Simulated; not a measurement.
# Calculated records

### Lattice dynamics of InHgH3 (model cell, started as cubic perovskite with Hg in the octahedra)

It takes space group Pm-3m (No. 221, cubic). The conventional cell has a = 4.116 Å, b = 4.116 Å, c = 4.116 Å, α = 90.00°, β = 90.00°, γ = 90.00°. Nearest to In lie 12 H at 2.91 Å. Nearest to Hg lie 6 H at 2.06 Å. H has 2 Hg at 2.06 Å nearest. Farther neighbours are not listed.

```
method                                                  : DFT PBE, scalar-relativistic, plane waves, PAW; PAW set soft_1
program                                                 : unnamed code
settings of one run                                     : cutoff 420 eV, 12×12×12 k-mesh, 4×4×4 q-mesh, Methfessel-Paxton occupations, smearing width 0.2 eV, PAW set soft 1
cost                                                    : 5 runs, 24 min in all on 4 threads of Arm Neoverse V2, shared host (the runs of this entry)
notes                                                   : The structure was built from a prototype and need not be the compound’s stable phase. The program’s warnings: vibrations at or below zero. With no gap, or one that is small against the smearing, the frequencies hang on the k mesh and the smearing, most of all near Kohn anomalies. Spin-orbit coupling is left out, which can matter for the heavy elements here. The starting cell was built on a prototype and not taken from a measurement, so the phase need not exist. These are harmonic frequencies at zero temperature: anharmonic shifts, linewidths and thermal expansion are left out.
space group after relaxation (within 0.01 Å)            : Pm-3m
volume per atom                                         : 13.9 Å³
electronic character                                    : no gap on this mesh
highest optical mode at the zone centre (no LO-TO term) : 867 cm⁻¹
lowest optical zone-centre mode                         : -21.0 cm⁻¹
lowest mode on the q mesh (acoustic modes at Γ apart)   : -754 cm⁻¹
highest frequency on the path or at a solved wavevector : 867 cm⁻¹
imaginary modes on the 4×4×4 q mesh                     : yes
```

Modes are clearly imaginary (beyond 10i cm⁻¹) at 10 of the 10 irreducible wavevectors, most at q = (-0.5, -0.5, -0.5) (753.7i cm⁻¹), so this structure is not a minimum of the energy. The optical modes at Γ span -21 to 867 cm⁻¹ (negative means imaginary).

[Logs are printed without paths, hosts, clocks, repeated set-up lines and the standing remarks that a program may print on its own settings, such as how far it seeks lower states.]

[Hosts, paths, dates, database ids (printed as entryN), source tags and the programs' standing remarks are cut or masked in the printed files.]
